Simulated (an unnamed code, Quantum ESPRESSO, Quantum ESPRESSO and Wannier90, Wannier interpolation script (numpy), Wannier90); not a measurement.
# Berry curvature and Hall response of 1 ML Co on Re(0001), fcc site, 1 substrate layers

How large a transverse current does the Berry curvature of 1 ML Co on Re(0001), fcc site, 1 substrate layers drive, and how does it follow the filling?

Program: Quantum ESPRESSO and Wannier90. Level of theory: PBEsol, plane waves, spinors with spin–orbit coupling; Wannier interpolation. Results are calculated unless marked as measured.

Most raw output is cut from this account.

### 1. Set-up

The cell holds 2 atoms: 1 Re and 1 Co. Its edges and angles: a = 2.761 Å, b = 2.761 Å, c = 16.092 Å, α = 90.0°, β = 90.0°, γ = 120.0°. pseudomorphic film on the measured substrate lattice, hard-sphere layer spacings, unrelaxed, 14 A of vacuum. Vacuum lies along c.

 

### 2. The state with spin–orbit coupling

Anomalous and spin Hall currents need spin–orbit coupling here, so the states are spinors from the start. The run fixes the density and the energy scale for the windows of the Wannier step. With the coupling on, the direction of the moments lowers the symmetry and decides which components may be finite.

Starting order: parallel moments, majority spin along (0.00, 0.00, 1.00).

Contents of scf.in:

```
&control
  calculation = 'scf', prefix = 'w', outdir = './tmp', pseudo_dir = './pseudo'
/
&system
  ibrav = 0, nat = 2, ntyp = 2
  ecutwfc = 82
  occupations = 'smearing', smearing = 'mv', degauss = 0.009996
  nbnd = 55
  noncolin = .true., lspinorb = .true.
  starting_magnetization(2) = 0.176, angle1(2) = 0.0000, angle2(2) = 0.0000
/
&electrons
  conv_thr = 1e-09, mixing_beta = 0.4, mixing_mode = 'plain', electron_maxstep = 100
/
CELL_PARAMETERS angstrom
 2.76080000 0.00000000 0.00000000
 -1.38040000 2.39092300 0.00000000
 0.00000000 0.00000000 16.09244600
ATOMIC_SPECIES
 Re 1.0 Re.upf
 Co 1.0 Co.upf
ATOMIC_POSITIONS crystal
 Re 0.00000000 0.00000000 0.43498700
 Co 0.66666700 0.33333300 0.56501300
K_POINTS automatic
 6 6 1 0 0 0
```

Launch:

```sh
> OMP_NUM_THREADS=1 mpirun -n 2 pw.x -nk 2 -in scf.in > scf.out
```

Run time: 2.6 min. Hardware: 2 MPI ranks of Arm Neoverse V2, shared host.

Numbers from this step:

```yaml
fermi_energy: 1.629 eV
magnetization: 0, 0, 1.3 μB
absolute_magnetization: 1.83 μB
```

Spin moment in the sphere by atom:

| atom | x (μB) | y (μB) | z (μB) | size |
| --- | --- | --- | --- | --- |
| Re1 | 0.00 | 0.00 | -0.13 | 0.13 |
| Co2 | 0.00 | 0.00 | 1.52 | 1.52 |

The run ends ferromagnetic, in the typed pattern.

### 3. Reference path

A path that lies mostly off the mesh serves as the test of the interpolation.

Contents of bands.in:

```
&control
  calculation = 'bands', prefix = 'w', outdir = './tmp', pseudo_dir = './pseudo', verbosity = 'low'
/
&system
  ibrav = 0, nat = 2, ntyp = 2
  ecutwfc = 82
  occupations = 'smearing', smearing = 'mv', degauss = 0.009996
  nbnd = 55
  noncolin = .true., lspinorb = .true.
  starting_magnetization(2) = 0.176, angle1(2) = 0.0000, angle2(2) = 0.0000
/
&electrons
  conv_thr = 1e-09, mixing_beta = 0.4, mixing_mode = 'plain', electron_maxstep = 100, diago_full_acc = .true.
/
CELL_PARAMETERS angstrom
 2.76080000 0.00000000 0.00000000
 -1.38040000 2.39092300 0.00000000
 0.00000000 0.00000000 16.09244600
ATOMIC_SPECIES
 Re 1.0 Re.upf
 Co 1.0 Co.upf
ATOMIC_POSITIONS crystal
 Re 0.00000000 0.00000000 0.43498700
 Co 0.66666700 0.33333300 0.56501300
K_POINTS crystal_b
4
 0.00000000 0.00000000 0.00000000 10
 0.49999999 0.00000001 0.00000000 10
 0.33333333 0.33333334 0.00000000 10
 0.00000000 0.00000000 0.00000000 10
```

Launch:

```sh
> OMP_NUM_THREADS=1 mpirun -n 2 pw.x -nk 2 -in bands.in > bands.out
```

It took 3.7 min on 2 MPI ranks; 7.5 min of CPU time.

### 4. States on the Wannier mesh

This interface needs every point of a uniform mesh, without symmetry, and many empty states for the outer window.

Contents of nscf.in:

```
&control
  calculation = 'nscf', prefix = 'w', outdir = './tmp', pseudo_dir = './pseudo', verbosity = 'low'
/
&system
  ibrav = 0, nat = 2, ntyp = 2
  ecutwfc = 82
  occupations = 'smearing', smearing = 'mv', degauss = 0.009996
  nbnd = 176
  noncolin = .true., lspinorb = .true.
  starting_magnetization(2) = 0.176, angle1(2) = 0.0000, angle2(2) = 0.0000
  nosym = .true., noinv = .true.
/
&electrons
  conv_thr = 1e-09, mixing_beta = 0.4, mixing_mode = 'plain', electron_maxstep = 100, diago_full_acc = .true.
/
CELL_PARAMETERS angstrom
 2.76080000 0.00000000 0.00000000
 -1.38040000 2.39092300 0.00000000
 0.00000000 0.00000000 16.09244600
ATOMIC_SPECIES
 Re 1.0 Re.upf
 Co 1.0 Co.upf
ATOMIC_POSITIONS crystal
 Re 0.00000000 0.00000000 0.43498700
 Co 0.66666700 0.33333300 0.56501300
K_POINTS crystal
36
 0.0000000000 0.0000000000 0.0000000000 0.02777778
 0.0000000000 0.1666666667 0.0000000000 0.02777778
 0.0000000000 0.3333333333 0.0000000000 0.02777778
 ... (the rest of the uniform mesh)
```

Launch:

```sh
> OMP_NUM_THREADS=1 mpirun -n 2 pw.x -nk 2 -in nscf.in > nscf.out
```

Elapsed: 20 min, on 2 MPI ranks; 40 min of CPU time.

### 5. The interface to Wannier90

Overlaps between neighbouring points give spreads and the position operator; the spin matrices serve the spin current.

Contents of pw2wan.in:

```
&inputpp
  outdir = './tmp', prefix = 'w', seedname = 'w'
  write_mmn = .true., write_amn = .true., write_spn = .true., spn_formatted = .true.
/
```

Launch:

```sh
> OMP_NUM_THREADS=1 mpirun -n 2 pw2wannier90.x -in pw2wan.in > pw2wannier90.out
```

Run time: 2.1 min. Hardware: 2 MPI ranks.

### 6. Wannier90

The subspace is chosen for smoothness across the zone with the frozen states kept; with no localisation steps the functions are the projections of the trial orbitals on that subspace.

Contents of w.win:

```
num_wann = 36
num_bands = 160
exclude_bands = 1-16
dis_win_max = 41.0
dis_froz_max = 4.63
dis_num_iter = 40
dis_conv_tol = 1e-7
dis_mix_ratio = 0.8
num_iter = 0
conv_tol = 1e-6
conv_window = 4
num_print_cycles = 50
guiding_centres = true
spinors = true
spn_formatted = true
write_u_matrices = true
begin projections
f=0.000000,0.000000,0.434987:s;p;d
f=0.666667,0.333333,0.565013:s;p;d
end projections
begin unit_cell_cart
ang
 2.76080000 0.00000000 0.00000000
 -1.38040000 2.39092300 0.00000000
 0.00000000 0.00000000 16.09244600
end unit_cell_cart
begin atoms_frac
Re 0.00000000 0.00000000 0.43498700
Co 0.66666700 0.33333300 0.56501300
end atoms_frac
mp_grid = 6 6 1
begin kpoints
 0.0000000000 0.0000000000 0.0000000000
 0.0000000000 0.1666666667 0.0000000000
 0.0000000000 0.3333333333 0.0000000000
 ... (the rest of the uniform mesh)
end kpoints
```

Launch:

```sh
> OMP_NUM_THREADS=1 mpirun -n 2 wannier90.x w > wannier90.out
```

Wannier90's subspace iteration was stopped at its cap, which is common practice; the check of the interpolation is the first test of the model.

Numbers from this step:

| Item | Value |
| --- | --- |
| gauge-invariant spread | 28.73 Å² |
| diagonal spread | 0.04647 Å² |
| off-diagonal spread | 21.34 Å² |
| total spread | 50.12 Å² |

### 7. Check of the interpolation

Before any sum the model is held against the path.

Contents of w.win:

```
(the same file with)
geninterp = true
```

Launch:

```sh
> OMP_NUM_THREADS=1 postw90.x w > geninterp.out
```

Wannier model against the run's bands. The electronic bands at the labelled points (eV, zero at the Fermi level; # counts the bands kept):

| point | #13 | #14 | #15 | #16 | #17 | #18 | #19 | #20 |
| --- | --- | --- | --- | --- | --- | --- | --- | --- |
| Γ | -1.04 | -0.98 | -0.75 | -0.73 | -0.70 | -0.40 | 0.19 | 0.27 |
| halfway | -1.23 | -0.80 | -0.69 | -0.61 | -0.01 | 0.03 | 0.77 | 1.03 |
| M | -0.31 | -0.20 | 0.08 | 0.77 | 1.24 | 1.38 | 1.69 | 1.99 |
| halfway | -0.60 | -0.48 | 0.12 | 0.32 | 0.50 | 0.87 | 1.10 | 1.19 |
| K | -0.94 | -0.86 | -0.68 | -0.39 | 0.47 | 0.71 | 0.93 | 1.38 |
| halfway | -1.29 | -0.79 | -0.77 | -0.48 | 0.01 | 0.28 | 0.88 | 1.10 |
| Γ | -1.04 | -0.98 | -0.75 | -0.73 | -0.70 | -0.40 | 0.19 | 0.27 |

The same for DFT:

| point | #13 | #14 | #15 | #16 | #17 | #18 | #19 | #20 |
| --- | --- | --- | --- | --- | --- | --- | --- | --- |
| Γ | -1.04 | -0.98 | -0.75 | -0.73 | -0.70 | -0.40 | 0.19 | 0.27 |
| M | -0.31 | -0.20 | 0.08 | 0.77 | 1.24 | 1.38 | 1.69 | 1.99 |
| K | -0.94 | -0.86 | -0.68 | -0.39 | 0.47 | 0.71 | 0.93 | 1.38 |
| Γ | -1.04 | -0.98 | -0.75 | -0.73 | -0.70 | -0.40 | 0.19 | 0.27 |

Read from the output:

```yaml
miss_along_the_path_near_the_fermi_energy_r_m_s: 0.0067 eV
miss_along_the_path_near_the_fermi_energy_largest: 0.0597 eV
```

### 8. Hall conductivity by postw90

postw90 sums the same curvature point by point at zero temperature, here on a coarse mesh as a check of size and sign.

Contents of w.win:

```
(the same file with)
berry = true
berry_task = ahc
berry_kmesh = 54 54 1
berry_curv_adpt_kmesh = 3
berry_curv_adpt_kmesh_thresh = 50
fermi_energy_min = 0.6295
fermi_energy_max = 2.6295
fermi_energy_step = 0.1
```

Launch:

```sh
> OMP_NUM_THREADS=1 mpirun -n 2 postw90.x w > ahc.out
```

T = 0 K, mesh [54, 54, 1]. The anomalous Hall conductivity, xy by shift of the Fermi energy, zero at the Fermi energy typed for the model:

| shift of the Fermi energy (eV) | anomalous Hall conductivity, xy (e²/h) |
| --- | --- |
| -1.000 | -5.06 |
| -0.900 | -3.74 |
| -0.800 | 0.548 |
| -0.700 | 0.553 |
| -0.600 | 1.41 |
| -0.500 | -1.76 |
| -0.400 | -0.239 |
| -0.300 | 0.231 |
| -0.200 | -0.517 |
| -0.100 | 0.009 |
| 0.000 | 0.103 |
| 0.100 | -0.306 |
| 0.200 | 0.032 |
| 0.300 | 2.08 |
| 0.400 | 0.496 |
| 0.500 | 0.091 |
| 0.600 | 1.19 |
| 0.700 | 0.405 |
| 0.800 | -0.776 |
| 0.900 | -0.985 |
| 1.000 | -0.703 |

The scan is centred on the Fermi energy typed for the model. At zero temperature and on this coarse mesh it is a rough check: at zero shift it gives 0.103 against -0.095 from the script's dense sum, whose Fermi energy is moved by -45 meV, the other sign, so this small value isn't confirmed.

### 9. Sums over the zone

Now the model is summed over the zone. Several meshes show the convergence; the finer ones use the symmetry of the state to skip equivalent points.

A script takes Wannier90's subspace and gauge as they are, with no iterations of its own, and reads the exact spin matrices. Pairs of states closer than 0.02 eV are damped in the spin and orbital sums (the key broadening serves the optics alone). Meshes are rounded to multiples of the Wannier mesh, and the results are averaged over the point group, which imposes its zeros and equalities. The key l_leaves_out drops the listed p shells from the orbital operator. The cell holds 16.1 Å along the normal, vacuum included. Logs give S/cm of that cell; tables and results give the sheet's conductance, and components with a current or field along the normal have no meaning. The axis is that of the majority spin, which the programs print as a positive magnetization.

Contents of berry.in:

```
seed = w
model = wannier90
reduce_mesh = true
fermi_energy = 1.62951
temperature = 100
threads = 2
electrons = 16
moments = 0.000 0.000 -0.132  -0.000 0.000 1.523
meshes = 66 66 1  144 144 1  216 216 1
outer_window = -6.39 41.0
frozen_window = -6.39 4.63
l_leaves_out = 2 5  # p shells of the metals
broadening = 0.05
plane = -0.5 -0.5 -0.0  1 0 0  0 1 0
plane_points = 61
node_window = 0.2
node_mesh = 14
```

Launch:

```sh
> python berry.py berry.in
```

Run time: 28 s. Hardware: 2 threads; peak memory 0.59 GiB.

Counting electrons on the dense mesh moves the Fermi energy by -45 meV from the typed one; the mesh and smearing of the self-consistent run and the miss of the model all enter. All sums of the script use the moved value.

The model follows the run's bands within 1.5 eV of the Fermi energy to 6.7 meV r.m.s. and 60 meV at worst, inside the 50 and 400 meV that were set as limits.

On the meshes from coarse to fine the Hall conductance at 100 K reads -0.113, -0.101 and -0.095 e²/h. The value is small, and the last step changes it by about 0.006.

On the meshes from coarse to fine the spin Hall component z:xy at 100 K reads -0.388, -0.398 and -0.400 (hbar/e) e²/h. The last step changes it by under 1 %, so at the Fermi energy the sum has settled for this model.

T = 100 K, mesh [216, 216, 1]. Table of anomalous Hall conductivity, xy by shift of the Fermi energy, zero at the neutral filling:

| shift of the Fermi energy (eV) | anomalous Hall conductivity, xy (e²/h) |
| --- | --- |
| -1.50 | 2.02 |
| -1.35 | 0.339 |
| -1.20 | -1.21 |
| -1.05 | -1.96 |
| -0.95 | -4.89 |
| -0.80 | -0.195 |
| -0.65 | 1.51 |
| -0.50 | -0.69 |
| -0.35 | -0.282 |
| -0.20 | 0.602 |
| -0.05 | -0.149 |
| 0.00 | -0.095 |
| 0.05 | -0.113 |
| 0.20 | -0.435 |
| 0.35 | 2.15 |
| 0.50 | 0.361 |
| 0.65 | 1.33 |
| 0.80 | -0.719 |
| 0.95 | -0.834 |
| 1.05 | -0.525 |
| 1.20 | 0.295 |
| 1.35 | -1.26 |
| 1.50 | -0.278 |

Bands and moments of 0 K. Anomalous Nernst conductivity, xy against T:

| T (K) | anomalous Nernst conductivity, xy (nA/K) |
| --- | --- |
| 50 | -0.166 |
| 100 | -0.2 |
| 150 | -0.171 |
| 200 | -0.164 |
| 300 | -0.212 |
| 400 | -0.237 |
| 500 | -0.229 |

T = 100 K, mesh [216, 216, 1]. Table of spin Hall conductivity, z:xy by shift of the Fermi energy, zero at the neutral filling:

| shift of the Fermi energy (eV) | spin Hall conductivity, z:xy ((hbar/e) e²/h) |
| --- | --- |
| -1.50 | -0.22 |
| -1.35 | 0.577 |
| -1.20 | -0.025 |
| -1.05 | -0.386 |
| -0.95 | -1.26 |
| -0.80 | -0.308 |
| -0.65 | 0.379 |
| -0.50 | -0.809 |
| -0.35 | -0.845 |
| -0.20 | -0.624 |
| -0.05 | -0.441 |
| 0.00 | -0.4 |
| 0.05 | -0.387 |
| 0.20 | -0.955 |
| 0.35 | 0.043 |
| 0.50 | 0.292 |
| 0.65 | 0.135 |
| 0.80 | -0.125 |
| 0.95 | -0.087 |
| 1.05 | 0.673 |
| 1.20 | 1.30 |
| 1.35 | -0.204 |
| 1.50 | -0.091 |

Sign(Ω) log10(1 + |Ω|/Å²), Ω along z of the filled states over k along [1.0, 0.0, 0.0] and k along [0.0, 1.0, 0.0].

Values, 12 rows by 16 columns, each cell a mean:
```
-0.08  0.43  0.61  0.62  0.69  0.62  0.57  0.19  0.23  0.28 -0.01 -0.32 -0.60  0.10 -0.15  0.48
-0.27 -0.09  0.28  0.42  0.55  0.54  0.45  0.30 -0.12 -0.31 -0.05  0.08 -0.29 -0.27  0.03 -0.03
-0.63 -0.47 -0.21  0.17  0.51  0.11  0.30  0.35 -0.10 -0.37 -0.51 -0.61 -0.40 -0.28 -0.35 -0.52
-0.82 -0.62 -0.32 -0.02 -0.22  0.22  0.43  0.11 -0.26 -0.20 -0.42 -0.78 -0.71  0.02  0.00 -0.30
-0.35 -0.48 -0.30 -0.33 -0.85 -0.59  0.37  0.32 -0.49 -0.81 -0.42 -0.32 -0.49 -0.26 -0.18  0.00
-0.16 -0.17 -0.17  0.06 -0.63 -0.62 -0.16 -0.17 -0.10 -0.33 -0.68 -0.10 -0.11 -0.22 -0.14  0.33
-0.43  0.29  0.35  0.29  0.42  0.09  0.36  0.06 -0.07  0.40  0.12  0.33  0.41  0.29  0.39  0.25
 0.06  0.15  0.52  0.52  0.52  0.15  0.36  0.16 -0.22 -0.10 -0.06  0.54 -0.01  0.51  0.51  0.63
 0.30 -0.17 -0.07  0.59  0.66  0.53  0.43  0.32 -0.61 -0.87 -0.75  0.02  0.42  0.52  0.60  0.67
 0.48  0.15  0.05  0.20  0.50  0.59  0.46  0.26  0.04 -0.20 -0.31 -0.01  0.08  0.31  0.50  0.66
 0.11 -0.18  0.03  0.07 -0.26  0.13  0.47  0.36 -0.14 -0.35 -0.45 -0.46 -0.35 -0.15  0.33  0.57
-0.60  0.06  0.02  0.46  0.27  0.14 -0.39 -0.17 -0.03 -0.35 -0.47 -0.84 -0.70 -0.30 -0.20  0.05
```
Columns: k along [1.0, 0.0, 0.0] from -0.5 to 0.5; rows upwards: k along [0.0, 1.0, 0.0] from -0.5 to 0.5.

### 10. Spin Hall conductivity by postw90

postw90 gives one component by its own formula, as a check of size and sign.

Contents of w.win:

```
(the same file with)
berry = true
berry_task = shc
shc_method = qiao
berry_kmesh = 54 54 1
shc_alpha = 1
shc_beta = 2
shc_gamma = 3
kubo_adpt_smr = false
kubo_smr_fixed_en_width = 0.02
fermi_energy_min = 0.6295
fermi_energy_max = 2.6295
fermi_energy_step = 0.1
```

Launch:

```sh
> OMP_NUM_THREADS=1 mpirun -n 2 postw90.x w > shc.out
```

T = 0 K, mesh [54, 54, 1]. Table of spin Hall conductivity, z:xy by shift of the Fermi energy, zero at the Fermi energy typed for the model:

| shift of the Fermi energy (eV) | spin Hall conductivity, z:xy ((hbar/e) e²/h) |
| --- | --- |
| -1.000 | -1.50 |
| -0.900 | -0.687 |
| -0.800 | 0.222 |
| -0.700 | 0.16 |
| -0.600 | -0.088 |
| -0.500 | -1.42 |
| -0.400 | -0.668 |
| -0.300 | -0.591 |
| -0.200 | -0.473 |
| -0.100 | -0.424 |
| 0.000 | -0.364 |
| 0.100 | -0.454 |
| 0.200 | -1.16 |
| 0.300 | 0.118 |
| 0.400 | 0.293 |
| 0.500 | 0.524 |
| 0.600 | 0.13 |
| 0.700 | -0.032 |
| 0.800 | 0.253 |
| 0.900 | 0.014 |
| 1.000 | 0.757 |

The scan is centred on the Fermi energy typed for the model. At zero temperature and on this coarse mesh it is a rough check: at zero shift it gives -0.364 against -0.400 from the script's dense sum, whose Fermi energy is moved by -45 meV.

### 11. What came out

```
state                                                     : ferromagnetic
anomalous Hall conductivity at 100 K, σ_xy                : -0.095 e²/h
anomalous Nernst conductivity at 100 K, α_xy              : -0.199 nA/K
spin Hall conductivity z:xy (spin:current,field) at 100 K : -0.4 (hbar/e) e²/h
Wannier functions                                         : 36, miss along the path 6.7 meV r.m.s. near the Fermi energy
```

**Reading.** At 100 K the intrinsic Hall conductivity of the sheet is -0.095 e²/h (in doubt, see below). The spin Hall conductivity z:xy is -0.4 (hbar/e) e²/h. In doubt: the Hall value (on a common mesh the model from a second program gives 0.00429 against -0.0947 for one component). A shift of the Fermi energy by ±0.1 eV moves the largest component between -0.27 and -0.062 e²/h, so doping, disorder or another functional can change it much. The curvature on the map reaches about 192 Å². In the results only the spin Hall component with the spin along the moments is given; where spin–orbit splittings are small, it also hangs on the damping of close pairs (0.02 eV here). Only the intrinsic part is computed; wherever there are carriers, scattering adds side-jump and skew parts of either sign. The typed magnetic state was kept; it was not shown to be the lowest, and a real sample may order otherwise. The atoms were not relaxed.

[Logs and program files are shortened in this print: banners, set-up blocks, solver, clock and traceback lines can be left out without a mark of their own.]

[Logs are printed without paths, hosts, clocks, repeated set-up lines and the standing remarks that a program may print on its own settings, such as how far it seeks lower states.]

[Hosts, paths, dates, database ids (printed as entryN), source tags and the programs' standing remarks are cut or masked in the printed files.]

[Where a cell is said to come from a database of computed structures, the database is the Materials Project.]

[Lattice constants of own cells that a recipe calls measured were typed without a cited source.]

[This study's Quantum ESPRESSO runs used version 7.5.]
